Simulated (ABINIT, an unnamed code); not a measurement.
**How the form of the self-energy moves the gap of ZnCdTeSe (zincblende [001] superlattice) (Pmm2)**

How much does the gap of ZnCdTeSe (zincblende [001] superlattice) (Pmm2) depend on the approximation to the self-energy?

Main program and level: ABINIT 10.8.3; LDA and many-body steps on it, plane waves.

The structure was built from a prototype and need not be the compound's stable phase.

**1. Starting point**

The structure is orthorhombic, space group Pmm2 (No. 25). The conventional cell has a = 4.207 Å, b = 4.255 Å, c = 6.018 Å, α = 90.00°, β = 90.00°, γ = 90.00°. Nearest to Cd lie 2 Se at 2.61 Å and 2 Te at 2.74 Å. Se has 2 Zn at 2.46 Å and 2 Cd at 2.61 Å nearest. Nearest to Zn lie 2 Se at 2.46 Å and 2 Te at 2.58 Å. Nearest to Te lie 2 Zn at 2.58 Å and 2 Cd at 2.74 Å. It derives from CdSe. Farther neighbours and most contacts between anions are not listed.

The structure was relaxed with LDA. The structure type comes from a generator and need not be one that this composition takes. The runs that relaxed it are not among those shown. Spin-orbit coupling is left out unless a step names it.

**2. Empty states on the mesh, 4×4×2 mesh, 294 bands**

This step: ABINIT 10.8.3; DFT, LDA, plane waves, norm-conserving pseudopotentials.

The sums over transitions need many empty states on a uniform mesh; this step solves for them.

File run.abi:

```
acell 3*1.0 Angstrom
rprim 
  4.255382961394 0.000000000000 0.000000000000
  0.000000000000 4.206841292762 0.000000000000
  0.000000000000 0.000000000000 6.017789076836
ntypat 4
znucl 48 34 30 52
natom 4
typat 1 2 3 4
xred 
  0.000000000000 0.000000000000 0.143895198436
  0.500000000000 0.000000000000 0.394773256950
  0.500000000000 0.500000000000 0.608127872550
  0.000000000000 0.500000000000 0.851553511565
pp_dirpath "pseudos"
pseudos "Cd.upf, Se.upf, Zn.upf, Te.upf"
ecut 48
ngkpt 4 4 2
nshiftk 1
shiftk 0 0 0
kptopt 1
chksymbreak 0
iscf -2
irdden 1
istwfk *1
nband 294
nbdbuf 26
tolwfr 1e-09
nstep 60
prtvol 0
indata_prefix "in"
outdata_prefix "out"
tmpdata_prefix "tmp"
```

On the command line:

```bash
> OMP_NUM_THREADS=1 mpirun -n 4 abinit run.abi > log
```

Numbers of over 12 decimals in the logs are rounded to 6 here.

The program printed:

```text
.Version 10.8.3 of ABINIT. v10.8.2 released Aug 2026.

 Symmetries : space group Pm m 2 (# 25); Bravais oP (primitive ortho.)
[... echo of the input left out ...]
== DATASET  1 ==================================================================
-   mpi_nproc: 4, omp_nthreads: 1 (-1 if OMP is not activated)

--- !DatasetInfo
iteration_state: {dtset: 1, }
dimensions: {natom: 4, nkpt: 18, mband: 294, nsppol: 1, nspinor: 1, nspden: 1, mpw: 11595, }
cutoff_energies: {ecut:  48.0, pawecutdg:  -1.0, }
[...]
3.41389    3.42957    3.43729    3.45483    3.45871    3.46152    3.47738    3.52047
   3.52873    3.53366    3.54232    3.55245    3.57472    3.57854    3.58252    3.60804
   3.60907    3.61724    3.61992    3.62745    3.66028    3.67444
 prteigrs : prtvol=0 or 1, do not print more k-points.

== END DATASET(S) ==============================================================
================================================================================

 -outvars: echo values of variables after computation  --------
            nband         294
             nkpt          18
          spgroup          25
 [... the other variables as echoed above ...]

 Calculation completed.
```

Elapsed: 21 min, on 4 MPI ranks of Arm Neoverse V1, shared host; peak memory 1.3 GiB; 83 min of CPU time.

This step gave:

```yaml
gap: 0.4669 eV
k_of_the_valence_top: 0, 0, 0
k_of_the_conduction_bottom: 0, 0, 0
least_direct_gap: 0.4669 eV
k_points_computed: 18
lowest_point_of_the_top_converged_band_above_the_valence_top: 85.7009 eV
```

On this mesh the gap is 0.467 eV.

The density comes from a self-consistent run that is not shown.

**3. Screening, 4×4×2 mesh, 135 bands, screening to 176.9 eV**

The RPA dielectric matrix is built and inverted for each q.

This step: RPA screening on LDA, plane waves, norm-conserving pseudopotentials.

run.abi, as its differences from that of step 2:

```diff
@@ -22,10 +22,11 @@
 chksymbreak 0
-iscf -2
-irdden 1
 istwfk *1
-nband 294
-nbdbuf 26
-tolwfr 1e-09
-nstep 60
-prtvol 0
+occopt 1
+irdwfk 1
+optdriver 3
+nband 135
+ecuteps 6.5
+inclvkb 2
+awtr 1
+symchi 1
 indata_prefix "in"
```

The program printed:

```text
.Version 10.8.3 of ABINIT. v10.8.2 released Aug 2026.

 Symmetries : space group Pm m 2 (# 25); Bravais oP (primitive ortho.)
[... echo of the input left out ...]
== DATASET  1 ==================================================================
-   mpi_nproc: 4, omp_nthreads: 1 (-1 if OMP is not activated)

--- !DatasetInfo
iteration_state: {dtset: 1, }
dimensions: {natom: 4, nkpt: 18, mband: 135, nsppol: 1, nspinor: 1, nspden: 1, mpw: 11595, }
cutoff_energies: {ecut:  48.0, pawecutdg:  -1.0, }
electrons: {nelect:   8.80000000E+01, charge:   0.00000000E+00, occopt:   1.00000000E+00, tsmear:   1.00000000E-02, }

 SCREENING: Calculation of the susceptibility and dielectric matrices

 Based on a program developped by R.W. Godby, V. Olevano, G. Onida, and L. Reining.
 Incorporated in ABINIT by V. Olevano, G.-M. Rignanese, and M. Torrent.
.Using double precision arithmetic ; gwpc =  8

[... cell and pseudopotentials left out ...]
--------------------------------------------------------------------------------

 ==== K-mesh for the wavefunctions ====
 Number of points in the irreducible wedge :    18
[... list of points left out ...]
 Together with  4 symmetry operations and time-reversal symmetry
 yields    32 points in the full Brillouin Zone.

 ==== Q-mesh for the screening function ====
 Number of points in the irreducible wedge :    18
[... list of points left out ...]
 Together with  4 symmetry operations and time-reversal symmetry
 yields    32 points in the full Brillouin Zone.

 setmesh: FFT mesh size selected  =    36x   36x   50
          total number of points  =        64800

 vcoul_init : cutoff-mode = AUXILIARY_FUNCTION
 q-points for optical limit:   1
     1)      0.000010    0.000020    0.000030

- screening: taking advantage of time-reversal symmetry
- Maximum band index for partially occupied states nbvw = 44
- Remaining bands to be divided among processors   nbcw = 91
- Number of bands treated by each node ~22

 Number of electrons calculated from density =   88.0000; Expected =   88.0000
 average of density, n =  0.121047
 r_s =    1.2541
 omega_plasma =   33.5608 [eV]

 calculating chi0 at frequencies [eV] :
  1    0.000000E+00    0.000000E+00
  2    0.000000E+00    3.356084E+01

--------------------------------------------------------------------------------
  q-point number  1        q = ( 0.000000, 0.000000, 0.000000) [r.l.u.]
--------------------------------------------------------------------------------
[... chi0 elements left out ...]
 For q-point:  0.000010 0.000020 0.000030
  dielectric constant =  46.8289
  dielectric constant without local fields =  48.7251

  Average fulfillment of the sum rule on Im[epsilon] for q-point    1 :     32.23  [%]
[... wings left out ...]
  q-point number  2        q = ( 0.250000, 0.000000, 0.000000) [r.l.u.]
--------------------------------------------------------------------------------
[... chi0 elements left out ...]
  Average fulfillment of the sum rule on Im[epsilon] for q-point    2 :     38.36  [%]

 [... 16 further q-points ...]
```

The job ended after 15 min (4 MPI ranks; peak memory 6.1 GiB).

Numbers from this step:

* ε∞ with local fields, on this mesh, along the program's q direction: 46.83
* the same without local fields: 48.73
* plasma frequency: 33.56 eV
* plane waves in the screening matrix: 585

Local fields lower ε∞ by 4 %. On a Γ-centred mesh this coarse the value itself is usually too large, while a short band sum pulls it down.

**4. G0W0, Godby-Needs plasmon pole**

The self-energy is evaluated for the states that the input lists, and the levels follow from it, in one-shot runs by the linearised quasiparticle equation.

This step: G0W0 on LDA, plane waves, norm-conserving pseudopotentials.

run.abi, as its differences from that of step 3:

```diff
@@ -25,8 +25,15 @@
 irdwfk 1
-optdriver 3
+optdriver 4
 nband 135
+gwcalctyp 0
+ecutsigx 48
+symsigma 1
+nkptgw 1
+kptgw 
+  0.0000000000 0.0000000000 0.0000000000
+bdgw 
+  43 46
 ecuteps 6.5
-inclvkb 2
-awtr 1
-symchi 1
+irdscr 1
+ppmodel 1
 indata_prefix "in"
```

The program printed:

```text
.Version 10.8.3 of ABINIT. v10.8.2 released Aug 2026.

 Symmetries : space group Pm m 2 (# 25); Bravais oP (primitive ortho.)
[... echo of the input left out ...]
== DATASET  1 ==================================================================
-   mpi_nproc: 4, omp_nthreads: 1 (-1 if OMP is not activated)

--- !DatasetInfo
iteration_state: {dtset: 1, }
dimensions: {natom: 4, nkpt: 18, mband: 135, nsppol: 1, nspinor: 1, nspden: 1, mpw: 11595, }
cutoff_energies: {ecut:  48.0, pawecutdg:  -1.0, }
electrons: {nelect:   8.80000000E+01, charge:   0.00000000E+00, occopt:   1.00000000E+00, tsmear:   1.00000000E-02, }

 SIGMA: Calculation of the GW corrections

 Based on a program developped by R.W. Godby, V. Olevano, G. Onida, and L. Reining.
 Incorporated in ABINIT by V. Olevano, G.-M. Rignanese, and M. Torrent.
.Using double precision arithmetic ; gwpc =  8

[... cell and pseudopotentials left out ...]
--------------------------------------------------------------------------------

 ==== K-mesh for the wavefunctions ====
 Number of points in the irreducible wedge :    18
[... list of points left out ...]
 Together with  4 symmetry operations and time-reversal symmetry
 yields    32 points in the full Brillouin Zone.

 ==== Q-mesh for screening function ====
 Number of points in the irreducible wedge :    18
[... list of points left out ...]
 Together with  4 symmetry operations and time-reversal symmetry
 yields    32 points in the full Brillouin Zone.

 vcoul_init : cutoff-mode = AUXILIARY_FUNCTION
 q-points for optical limit:   1
     1)      0.000010    0.000020    0.000030
 setmesh: FFT mesh size selected  =    54x   50x   72
          total number of points  =       194400

 Number of electrons calculated from density =   88.0000; Expected =   88.0000
 average of density, n =  0.121047
 r_s =    1.2541
 omega_plasma =   33.5608 [eV]

 === KS Band Gaps ===
  >>>> For spin  1
   Minimum direct gap =   0.4671 [eV], located at k-point      :   0.0000  0.0000  0.0000
   Fundamental gap    =   0.4671 [eV], Top of valence bands at :   0.0000  0.0000  0.0000
                                       Bottom of conduction at :   0.0000  0.0000  0.0000
 SIGMA fundamental parameters:
 PLASMON POLE MODEL  1
 number of plane-waves for SigmaX                11551
 number of plane-waves for SigmaC and W            585
 number of plane-waves for wavefunctions         11551
 number of bands                                   135
 number of independent spin polarizations            1
 number of spinorial components                      1
 number of k-points in IBZ                          18
 number of q-points in IBZ                          18
 number of symmetry operations                       4
 number of k-points in BZ                           32
 number of q-points in BZ                           32
 number of frequencies for dSigma/dE                 9
 frequency step for dSigma/dE [eV]                0.25
 number of omega for Sigma on real axis              0
 max omega for Sigma on real axis  [eV]           0.00
 zcut for avoiding poles [eV]                     0.10

 EPSILON^-1 parameters (SCR file):
 dimension of the eps^-1 matrix on file            585
 dimension of the eps^-1 matrix used               585
 number of plane-waves for wavefunctions         11551
 number of bands                                   135
 number of q-points in IBZ                          18
 number of frequencies                               2
 number of real frequencies                          1
 number of imag frequencies                          1

 matrix elements of self-energy operator (all in [eV])

 Perturbative Calculation

--- !SelfEnergy_ee
iteration_state: {dtset: 1, }
kpoint     : [   0.000,    0.000,    0.000, ]
spin       : 1
KS_gap     :    0.467
QP_gap     :    1.289
Delta_QP_KS:    0.822
data: !SigmaeeData |
     Band     E0 <VxcDFT>   SigX SigC(E0)      Z dSigC/dE  Sig(E)    E-E0       E
       43   5.043 -16.021 -17.909   1.986   0.799  -0.252 -15.943   0.078   5.121
       44   5.219 -15.538 -17.355   1.890   0.799  -0.251 -15.480   0.058   5.276
       45   5.686 -13.075  -8.859  -3.132   0.812  -0.232 -12.195   0.880   6.566
       46   7.668 -11.132  -6.979  -3.444   0.814  -0.228 -10.555   0.577   8.245

== END DATASET(S) ==============================================================
================================================================================

 -outvars: echo values of variables after computation  --------
           etotal      0.0000000000E+00
            nband         135
             nkpt          18
          spgroup          25
 [... the other variables as echoed above ...]

 Calculation completed.
```

Elapsed: 48 s, on 4 MPI ranks; peak memory 4.5 GiB.

Numbers from this step:

- G0W0 gap on the points computed: 1.29 eV
- starting gap on the mesh: 0.4669 eV
- k of the valence top: 0, 0, 0
- k of the conduction bottom: 0, 0, 0
- Z at the valence top: 0.799
- Z at the conduction bottom: 0.812
- least direct G0W0 gap on the computed points: 1.29 eV

The gap on the mesh goes from 0.47 eV to 1.29 eV, a correction of +0.82 eV.

**5. G0W0, von der Linden-Horsch plasmon pole**

run.abi, as its differences from that of step 4:

```diff
@@ -37,3 +37,3 @@
 irdscr 1
-ppmodel 1
+ppmodel 3
 indata_prefix "in"
```

The program printed:

```text
.Version 10.8.3 of ABINIT. v10.8.2 released Aug 2026.

 Symmetries : space group Pm m 2 (# 25); Bravais oP (primitive ortho.)
[... echo of the input left out ...]
== DATASET  1 ==================================================================
-   mpi_nproc: 4, omp_nthreads: 1 (-1 if OMP is not activated)

--- !DatasetInfo
iteration_state: {dtset: 1, }
dimensions: {natom: 4, nkpt: 18, mband: 135, nsppol: 1, nspinor: 1, nspden: 1, mpw: 11595, }
cutoff_energies: {ecut:  48.0, pawecutdg:  -1.0, }
electrons: {nelect:   8.80000000E+01, charge:   0.00000000E+00, occopt:   1.00000000E+00, tsmear:   1.00000000E-02, }

 SIGMA: Calculation of the GW corrections

 Based on a program developped by R.W. Godby, V. Olevano, G. Onida, and L. Reining.
 Incorporated in ABINIT by V. Olevano, G.-M. Rignanese, and M. Torrent.
.Using double precision arithmetic ; gwpc =  8

[... cell and pseudopotentials left out ...]
--------------------------------------------------------------------------------

 ==== K-mesh for the wavefunctions ====
 Number of points in the irreducible wedge :    18
[... list of points left out ...]
 Together with  4 symmetry operations and time-reversal symmetry
 yields    32 points in the full Brillouin Zone.

 ==== Q-mesh for screening function ====
 Number of points in the irreducible wedge :    18
[... list of points left out ...]
 Together with  4 symmetry operations and time-reversal symmetry
 yields    32 points in the full Brillouin Zone.

 vcoul_init : cutoff-mode = AUXILIARY_FUNCTION
 q-points for optical limit:   1
     1)      0.000010    0.000020    0.000030
 setmesh: FFT mesh size selected  =    54x   50x   72
          total number of points  =       194400

 Number of electrons calculated from density =   88.0000; Expected =   88.0000
[...]
number of k-points in IBZ                          18
 number of q-points in IBZ                          18
 number of symmetry operations                       4
 number of k-points in BZ                           32
 number of q-points in BZ                           32
 number of frequencies for dSigma/dE                 9
 frequency step for dSigma/dE [eV]                0.25
 number of omega for Sigma on real axis              0
 max omega for Sigma on real axis  [eV]           0.00
 zcut for avoiding poles [eV]                     0.10

 EPSILON^-1 parameters (SCR file):
 dimension of the eps^-1 matrix on file            585
 dimension of the eps^-1 matrix used               585
 number of plane-waves for wavefunctions         11551
 number of bands                                   135
 number of q-points in IBZ                          18
 number of frequencies                               2
 number of real frequencies                          1
 number of imag frequencies                          1

 matrix elements of self-energy operator (all in [eV])

 Perturbative Calculation

--- !SelfEnergy_ee
iteration_state: {dtset: 1, }
kpoint     : [   0.000,    0.000,    0.000, ]
spin       : 1
KS_gap     :    0.467
QP_gap     :    1.285
Delta_QP_KS:    0.818
data: !SigmaeeData |
     Band     E0 <VxcDFT>   SigX SigC(E0)      Z dSigC/dE  Sig(E)    E-E0       E
       43   5.043 -16.021 -17.909   1.624   0.881  -0.135 -16.254  -0.233   4.809
       44   5.219 -15.538 -17.355   1.513   0.883  -0.133 -15.807  -0.269   4.950
       45   5.686 -13.075  -8.859  -3.601   0.892  -0.121 -12.526   0.549   6.235
       46   7.668 -11.132  -6.979  -3.866   0.897  -0.115 -10.875   0.257   7.925

== END DATASET(S) ==============================================================
================================================================================

 -outvars: echo values of variables after computation  --------
           etotal      0.0000000000E+00
            nband         135
             nkpt          18
          spgroup          25
 [... the other variables as echoed above ...]

 Calculation completed.
```

Run time: 42 s. Hardware: 4 MPI ranks; peak memory 4.1 GiB; 2.8 min of CPU time.

Numbers from this step:

| Property | Result |
| --- | --- |
| G0W0 gap on the points computed | 1.285 eV |
| starting gap on the mesh | 0.4669 eV |
| k of the valence top | 0, 0, 0 |
| k of the conduction bottom | 0, 0, 0 |
| Z at the valence top | 0.883 |
| Z at the conduction bottom | 0.892 |
| least direct G0W0 gap on the computed points | 1.285 eV |

Against G0W0 in ABINIT (4×4×2 mesh, 135 bands, screening to 176.9 eV, Godby-Needs plasmon pole), the gap moves by −0.005 eV.

[end of part 1 of 2]

[Paths, hosts, dates, memory and timing lines, banners, echoed tables and standing remarks are left out of the program output.]

[Logs are printed without paths, hosts, clocks, repeated set-up lines and the standing remarks that a program may print on its own settings, such as how far it seeks lower states.]

[Runs of the session that timed out or met a known fault of the program may be left out.]

[Hosts, paths, dates, database ids (printed as entryN), source tags and the programs' standing remarks are cut or masked in the printed files.]

[G0W0 gaps are taken among the corrected bands and points alone; a level outside them can change the order at an edge.]

[Where the unnamed code stands beside ABINIT at settings called matched, ABINIT's density can come from a denser mesh and the files from another edition; pairs whose starting gaps differed by over 0.03 eV were left out, so agreement reads better than it is.]
